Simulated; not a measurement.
## Lattice dynamics of ScCuSO (built on the sites of a database entry of ScCuS2)

Aim: the vibrations of ScCuSO (built on the sites of a database entry of ScCuS2), their spectra, and whether the structure is stable.

Calculated with an electronic-structure code; DFT LDA, scalar-relativistic, plane waves, norm-conserving pseudopotentials.

Report form: the programs' logs are mostly left out.

The structure was built from a prototype and need not be the compound's stable phase.

### Step 1. The starting structure

Symmetry: P3m1, No. 156, trigonal system. The conventional cell has a = 3.639 Å, b = 3.639 Å, c = 5.944 Å, α = 90.00°, β = 90.00°, γ = 120.00°. Nearest to Sc lie 3 S at 2.49 Å and 3 O at 2.59 Å. Nearest to Cu lie 1 S at 2.16 Å and 3 O at 2.30 Å. S has 1 Cu at 2.16 Å and 3 Sc at 2.49 Å nearest. Nearest to O lie 3 Cu at 2.30 Å and 3 Sc at 2.59 Å. Farther neighbours and most contacts between anions are not listed.

Coordinates:

```cif
data_structure
_symmetry_space_group_name_H-M 'P 1'
_symmetry_Int_Tables_number 1
_cell_length_a 3.6392
_cell_length_b 3.6392
_cell_length_c 5.9443
_cell_angle_alpha 90.000
_cell_angle_beta 90.000
_cell_angle_gamma 120.000
_cell_volume 68.18
loop_
_atom_site_label
_atom_site_type_symbol
_atom_site_fract_x
_atom_site_fract_y
_atom_site_fract_z
_atom_site_occupancy
Sc1 Sc 0.00000 0.00000 0.00000 1
Cu2 Cu 0.33333 0.66667 0.41260 1
S3 S 0.33333 0.66667 0.77600 1
O4 O 0.66667 0.33333 0.25420 1
```

### Step 2. Rough relaxation

The start is far from rest, so a relaxation with loose tolerances brings it close first.

File input.yaml:

```yaml
crystal:
  lattice:
    - [3.63917, 0.0, 0.0]
    - [-1.81958, 3.15161, 0.0]
    - [0.0, 0.0, 5.94425]
  atoms:
    - { symbol: Sc, position: [0.0, 0.0, 0.0] }
    - { symbol: Cu, position: [0.3333333333, 0.6666666667, 0.4126] }
    - { symbol: S, position: [0.3333333333, 0.6666666667, 0.776] }
    - { symbol: O, position: [0.6666666667, 0.3333333333, 0.2542] }
kpoints:
  mp_grid: { grid: [6, 6, 4] }
hamiltonian:
  xc: lda
  pseudopotentials: { kind: nc }
scf:
  occupations: { method: gaussian, width: 0.1 }
output:
  forces: true
  stress: true
  eigenvalues: true
relax:
  adjacent_minimum: "off"
  f_tol: 0.05
  max_steps: 80
  cell: { stress_tol: 0.5 }
```

The run is started by

```sh
$ dft run input.yaml --threads 4 --pin off --max-ram 14336MiB --backend cpu --events-out ev --progress --plain --runs-dir out
```

Run time: 16 s. Hardware: 4 threads of Intel Xeon 6975P-C (Granite Rapids), shared host; peak memory 0.63 GiB; 61 s of CPU time.

The steps of the relaxation:

```csv
step,energy less that of the first step (eV),largest force component (eV/Å),pressure (GPa),volume (Å³)
1,0.0000,2.2497,-15.31,68.18
2,-1.1611,0.9987,-9.26,60.41
3,-1.3701,1.0900,2.50,54.15
4,-1.3969,0.7536,2.58,54.19
5,-1.4204,0.1245,-0.59,55.19
6,-1.4212,0.0172,-0.04,55.01
7*,-1.4207,0.0172,-0.05,55.01
```

Relaxation steps marked * repeat the geometry before them on a plane-wave basis chosen anew for their cell, so energy and pressure can jump there.

Forces are held to the 6 operations that the run works with; a distortion that breaks them can't arise in this run.

```csv
"conventional cell, symmetrised",before,after,change
a (Å),3.639,3.330,-8.5 %
b (Å),3.639,3.330,-8.5 %
c (Å),5.944,5.730,-3.6 %
volume (Å³/atom),17.04,13.75,-19.3 %
```

The atoms that moved most (Å, as changes of fractional coordinates times the final cell):

```csv
atom,dx,dy,dz,length
Sc1,0.000,0.000,0.250,0.250
O4,0.000,0.000,-0.189,0.189
Cu2,0.000,0.000,-0.055,0.055
S3,0.000,0.000,-0.006,0.006
```

Final coordinates:

```cif
data_structure
_symmetry_space_group_name_H-M 'P 1'
_symmetry_Int_Tables_number 1
_cell_length_a 3.3295
_cell_length_b 3.3295
_cell_length_c 5.7296
_cell_angle_alpha 90.000
_cell_angle_beta 90.000
_cell_angle_gamma 120.000
_cell_volume 55.01
loop_
_atom_site_label
_atom_site_type_symbol
_atom_site_fract_x
_atom_site_fract_y
_atom_site_fract_z
_atom_site_occupancy
Sc1 Sc 0.00000 0.00000 0.04360 1
Cu2 Cu 0.33333 0.66667 0.40298 1
S3 S 0.33333 0.66667 0.77498 1
O4 O 0.66667 0.33333 0.22124 1
```

A gap read on the k-mesh alone can miss the band edges.

This step gave:

```
pressure           : -0.04920 GPa
volume per atom    : 13.75 Å³
gap on the k-mesh  : 0.2590 eV
direct gap on mesh : 0.2590 eV
```

In this step the volume went from 17.04 to 13.75 Å³/atom.

### Step 3. Relaxation

Harmonic phonons are second derivatives at a point where the forces vanish, and they are wanted at zero stress, so atoms and cell are relaxed first.

File input.yaml:

```yaml
crystal:
  lattice:
    - [3.3295441019, -2.6411e-06, 0.0]
    - [-1.6647697637, 2.8834710959, 0.0]
    - [0.0, 0.0, 5.7296355206]
  atoms:
    - { symbol: Sc, position: [0.0, 0.0, 0.0436003747] }
    - { symbol: Cu, position: [0.3333333333, 0.6666666667, 0.402982447] }
    - { symbol: S, position: [0.3333333333, 0.6666666667, 0.7749760421] }
    - { symbol: O, position: [0.6666666667, 0.3333333333, 0.2212411362] }
kpoints:
  mp_grid: { grid: [12, 12, 6] }
hamiltonian:
  xc: lda
  pseudopotentials: { kind: nc }
scf:
  occupations: { method: gaussian, width: 0.01 }
output:
  forces: true
  stress: true
  eigenvalues: true
  write_density: true
  write_potential: true
  elf: true
  volumetric_format: npy
relax:
  adjacent_minimum: "off"
  f_tol: 0.005
  max_steps: 80
  cell: { stress_tol: 0.05 }
```

Elapsed: 50 s, on 4 threads; peak memory 0.84 GiB.

Little changed from the start: no atom moved by 0.005 Å and no cell edge by 0.1 %.

Numbers from this step:

```yaml
pressure: 0.004014 GPa
gap_on_the_k_mesh: 0.2614 eV
volume_per_atom: 13.74 Å³
direct_gap_on_mesh: 0.2614 eV
```

ELF in the ac plane at fractional y = 0.667, with atoms of Cu and S within 0.2 Å of it. It is the smooth field of the valence electrons, not physical close to the nuclei.

Values, 24 rows by 14 columns, each cell a mean:
```
0.17 0.37 0.58 0.69 0.71 0.71 0.70 0.62 0.41 0.17 0.09 0.09 0.09 0.10
0.38 0.63 0.77 0.79 0.77 0.77 0.79 0.78 0.68 0.40 0.16 0.08 0.07 0.14
0.61 0.80 0.84 0.79 0.66 0.65 0.77 0.84 0.82 0.65 0.32 0.13 0.11 0.27
0.75 0.86 0.84 0.63 0.29 0.26 0.57 0.82 0.86 0.77 0.47 0.20 0.17 0.41
0.78 0.86 0.78 0.39 0.05 0.04 0.31 0.73 0.86 0.79 0.52 0.22 0.19 0.45
0.75 0.83 0.75 0.36 0.06 0.04 0.28 0.70 0.83 0.76 0.48 0.20 0.17 0.42
0.69 0.80 0.79 0.62 0.38 0.36 0.57 0.78 0.81 0.70 0.41 0.16 0.13 0.35
0.59 0.75 0.81 0.82 0.79 0.78 0.81 0.82 0.77 0.61 0.32 0.11 0.09 0.26
0.44 0.62 0.73 0.79 0.82 0.82 0.80 0.75 0.65 0.46 0.22 0.08 0.07 0.18
0.27 0.38 0.43 0.45 0.46 0.46 0.45 0.44 0.39 0.28 0.14 0.06 0.05 0.12
0.17 0.20 0.19 0.19 0.19 0.19 0.19 0.19 0.20 0.18 0.11 0.06 0.05 0.10
0.15 0.17 0.22 0.36 0.48 0.49 0.38 0.24 0.18 0.15 0.11 0.06 0.06 0.09
0.14 0.20 0.38 0.63 0.68 0.68 0.65 0.43 0.21 0.15 0.11 0.07 0.07 0.10
0.13 0.22 0.50 0.69 0.42 0.38 0.67 0.55 0.25 0.14 0.10 0.09 0.09 0.10
0.12 0.20 0.48 0.70 0.47 0.44 0.68 0.53 0.22 0.12 0.12 0.15 0.15 0.12
0.12 0.14 0.33 0.60 0.70 0.70 0.63 0.38 0.16 0.13 0.19 0.27 0.27 0.19
0.16 0.12 0.18 0.33 0.47 0.48 0.36 0.20 0.13 0.17 0.30 0.40 0.41 0.31
0.24 0.14 0.13 0.17 0.21 0.22 0.18 0.14 0.14 0.25 0.39 0.47 0.48 0.40
0.26 0.17 0.14 0.15 0.17 0.17 0.15 0.14 0.17 0.27 0.37 0.42 0.42 0.38
0.19 0.15 0.13 0.14 0.15 0.15 0.15 0.14 0.15 0.20 0.24 0.26 0.26 0.24
0.11 0.09 0.09 0.11 0.13 0.13 0.12 0.10 0.09 0.11 0.13 0.16 0.16 0.14
0.08 0.07 0.08 0.11 0.14 0.15 0.12 0.09 0.06 0.07 0.11 0.16 0.17 0.14
0.09 0.08 0.12 0.21 0.27 0.28 0.22 0.14 0.07 0.07 0.12 0.18 0.20 0.15
0.09 0.14 0.28 0.43 0.50 0.51 0.45 0.31 0.15 0.08 0.10 0.15 0.17 0.13
```
Columns run along a (3.3 Å), rows up along c (5.7 Å). Atoms in or near the plane, at fractional coordinates: Cu at (0.33, 0.40), S at (0.33, 0.77).

Valence density in the ac plane at fractional y = 0.667, with atoms of Cu and S within 0.2 Å of it. It is the smooth field of the valence electrons, not physical close to the nuclei.

Ten steps, logarithmic in the rise over the least value, from '_' (0 e/Å³) to '@' (29 e/Å³):
```
..................................
....::::::::::::::::..............
..::::::----------::::............
..::::--------------::............
..::------::::------::::..........
..::----::....::----::::....__....
..::----::____::----::::....____..
..::------::::------::....______..
..::::------------::::....______..
....::::----------::....__________
......::::::::::::::....__________
__....::::::::::::......__________
__....::::::::::::....____________
__....::--======--::....__________
....::==**%%%%##++--....__________
....--**%%@@@@@@##==::..__..__..__
....==##@@@@@@@@%%++::..__..__..__
....==##@@@@@@@@%%==::..__..__..__
....--++%%@@@@%%**--::......__....
....::--++**##**==::..............
......::----==--::................
............................::....
............::..............::::..
......____________..........::::..
....____........____........::::..
....________________........::::..
....____........____........::::..
........________............::::..
..................................
```
Columns run along a (3.3 Å), rows up along c (5.7 Å). Atoms in or near the plane, at fractional coordinates: Cu at (0.33, 0.40), S at (0.33, 0.77).

Electrostatic potential energy in the ac plane at fractional y = 0.667, with atoms of Cu and S within 0.2 Å of it. With pseudopotentials it is smooth inside the atoms' cores, unlike the true potential.

Values in eV, 24 rows by 14 columns, each cell a mean:
```
   8    9   10    9    8    8    9   10   10    8    6    5    5    6
  10    9    6    2   -3   -3    1    6    9   10    9    8    8    9
  10    7   -2  -15  -29  -30  -18   -4    6   10   11   11   11   11
  10    3  -15  -44  -71  -73  -49  -19    1   10   12   13   13   12
   9   -1  -27  -69  -97  -98  -77  -34   -4    9   13   14   14   13
  10   -1  -27  -69  -97  -98  -76  -34   -4    9   14   15   15   14
  11    3  -15  -44  -71  -73  -50  -19    1   11   14   15   15   15
  13    8   -1  -15  -29  -30  -18   -3    7   12   15   15   15   15
  14   11    7    2   -3   -4    1    6   11   14   15   15   15   15
  14   12   10    7    5    5    7    9   12   14   15   15   15   15
  13   11    8    3   -2   -2    2    7   11   13   15   15   15   15
  12    8    1  -12  -28  -30  -15   -1    7   12   14   15   15   14
  11    4  -11  -46  -79  -81  -55  -16    3   10   13   14   14   14
   9    1  -23  -78 -101 -101  -82  -31   -1    9   13   14   14   13
   9    1  -22  -79 -101 -101  -80  -30   -1    9   12   14   14   13
  10    4   -9  -39  -79  -78  -46  -13    3   10   12   13   13   13
  11    8    1   -9  -21  -22  -11    0    7   11   12   12   12   12
  11   10    7    4    1    0    3    7    9   11   11   11   11   11
  11   11   10    9    8    8    9   10   11   11   10    9    9   10
   9   10   11   11   11   11   11   11   11   10    8    7    7    8
   8    9   11   11   12   12   12   11   10    8    6    5    5    6
   6    9   10   11   12   12   12   11    9    7    4    2    2    3
   6    8   10   11   12   12   12   11    9    6    3    1    0    2
   6    9   10   11   11   11   11   11    9    7    4    2    1    3
```
Columns run along a (3.3 Å; values clipped at the 3rd and 97th percentile), rows up along c (5.7 Å). Atoms in or near the plane, at fractional coordinates: Cu at (0.33, 0.40), S at (0.33, 0.77).

In this step the volume went from 13.75 to 13.74 Å³/atom.

### Step 4. Relaxing to small forces for the phonons, k-mesh 12×12×6

Phonons need a cell at rest on their own settings, so the relaxation is repeated with tight tolerances on forces and stress, using the mesh and the filling of the phonon run that follows.

File input.yaml:

```yaml
crystal:
  lattice:
    - [3.3269229672, -2.639e-06, 0.0]
    - [-1.6634591982, 2.8812011256, 0.0]
    - [0.0, 0.0, 5.7316656713]
  atoms:
    - { symbol: Sc, position: [0.0, 0.0, 0.0436088119] }
    - { symbol: Cu, position: [0.3333333333, 0.6666666667, 0.4027834006] }
    - { symbol: S, position: [0.3333333333, 0.6666666667, 0.7747346128] }
    - { symbol: O, position: [0.6666666667, 0.3333333333, 0.2216731747] }
kpoints:
  mp_grid: { grid: [12, 12, 6] }
hamiltonian:
  xc: lda
  pseudopotentials: { kind: nc }
scf:
  occupations: { method: fixed }
output:
  forces: true
  stress: true
  eigenvalues: true
relax:
  adjacent_minimum: "off"
  f_tol: 0.001
  max_steps: 60
  cell: { stress_tol: 0.01 }
```

The job ended after 30 s (4 threads; peak memory 0.84 GiB; 2 min of CPU time).

Little changed from the start: no atom moved by 0.005 Å and no cell edge by 0.1 %.

Numbers from this step:

```
pressure           : -0.003044 GPa
gap on the k-mesh  : 0.2618 eV
direct gap on mesh : 0.2618 eV
```

The largest force component left is 0.96 meV/Å and the pressure is -0.003 GPa, within the tolerances set. The cell now holds 13.74 Å³/atom.

### Step 5. A first phonon run

The phonons are first tried on the mesh that the gap suggested.

input.yaml, the sections that differ from step 4:

```yaml
crystal:
  lattice:
    - [3.3269663896, -2.639e-06, 0.0]
    - [-1.6634809093, 2.8812387304, 0.0]
    - [0.0, 0.0, 5.7315639064]
  atoms:
    - { symbol: Sc, position: [0.0, 0.0, 0.043609255] }
    - { symbol: Cu, position: [0.3333333333, 0.6666666667, 0.4027407295] }
    - { symbol: S, position: [0.3333333333, 0.6666666667, 0.774721594] }
    - { symbol: O, position: [0.6666666667, 0.3333333333, 0.2217284215] }
output:
  eigenvalues: true
phonons:
  method: dfpt
  dielectric: true
  rigid_motions: translations
# kpoints, hamiltonian, scf: as in step 4
# relax: removed
```

Run time: 6.3 min. Hardware: 4 threads; peak memory 12 GiB; 24 min of CPU time.

This step gave:

| Property | Result |
| --- | --- |
| sum-rule residual before enforcement | 3.13e-4 eV/Å² |
| miss of the charge sum rule | 0.001748 e |
| estimated error of the dielectric tensor | 0.1139 |
| estimated error of the Born charges | 0.05328 e |
| point group | 3m |
| highest optical mode at the zone centre (no LO-TO term) | 473.6 cm⁻¹ |
| lowest optical zone-centre mode | -102.2 cm⁻¹ |
| mean high-frequency dielectric constant | 10.24 |
| largest Born charge (third of the trace) | 3.902 e |
| top of the zone-centre spectrum with the field | 487.9 cm⁻¹ |

The highest optical mode at Γ without the field comes at 473.6 cm⁻¹, but the log warns of the mesh: “the force constants stand on the 12×12×6 k-mesh, whose period is 12.85 times the interband length at k = (0.0000, 0.0000, 0.0000), direct gap 0.262 eV, under 14: take them and everything formed from them as unconverged”.

### Step 6. Relaxing to small forces for the phonons, k-mesh 15×15×8

The k mesh is raised to 15×15×8 since a zone-centre run on the first mesh warned that it was too coarse for the force constants, and the cell is relaxed again on it.

input.yaml, the sections that differ from step 5:

```yaml
kpoints:
  mp_grid: { grid: [15, 15, 8] }
output:
  forces: true
  stress: true
  eigenvalues: true
relax:
  adjacent_minimum: "off"
  f_tol: 0.001
  max_steps: 60
  cell: { stress_tol: 0.01 }
# crystal, hamiltonian, scf: as in step 5
# phonons: removed
```

Run time: 34 s. Hardware: 4 threads; peak memory 1.1 GiB; 2.2 min of CPU time.

Little changed from the start: no atom moved by 0.005 Å and no cell edge by 0.1 %.

Numbers from this step:

```yaml
pressure: -0.002638 GPa
gap_on_the_k_mesh: 0.2620 eV
direct_gap_on_mesh: 0.2620 eV
```

The largest force component left is 0.68 meV/Å and the pressure is -0.003 GPa, within the tolerances set. The cell now holds 13.74 Å³/atom.

### Step 7. Modes at Γ

The zone centre is the only wavevector solved here; it holds the modes that light can see, as far as symmetry allows. The response to a homogeneous field gives the Born charges and the dielectric tensor.

input.yaml, as its differences from that of step 6:

```diff
@@ -18,9 +18,6 @@
 output:
-  forces: true
-  stress: true
   eigenvalues: true
-relax:
-  adjacent_minimum: "off"
-  f_tol: 0.001
-  max_steps: 60
-  cell: { stress_tol: 0.01 }
+phonons:
+  method: dfpt
+  dielectric: true
+  rigid_motions: translations
```

Wall time 12 min (4 threads); peak memory 13 GiB; 47 min of CPU time.

Numbers from this step:

```yaml
sum_rule_residual_before_enforcement: 3.38e-4 eV/Å²
miss_of_the_charge_sum_rule: 0.001925 e
estimated_error_of_the_dielectric_tensor: 0.1867
estimated_error_of_the_born_charges: 0.08726 e
highest_optical_mode_at_the_zone_centre_no_lo_to_term: 473.5 cm⁻¹
lowest_optical_zone_centre_mode: -102 cm⁻¹
largest_born_charge_third_of_the_trace: 3.903 e
top_of_the_zone_centre_spectrum_with_the_field: 487.8 cm⁻¹
```

[end of part 1 of 2]

[Logs are printed without paths, hosts, clocks, repeated set-up lines and the standing remarks that a program may print on its own settings, such as how far it seeks lower states.]

[Hosts, paths, dates, database ids (printed as entryN), source tags and the programs' standing remarks are cut or masked in the printed files.]
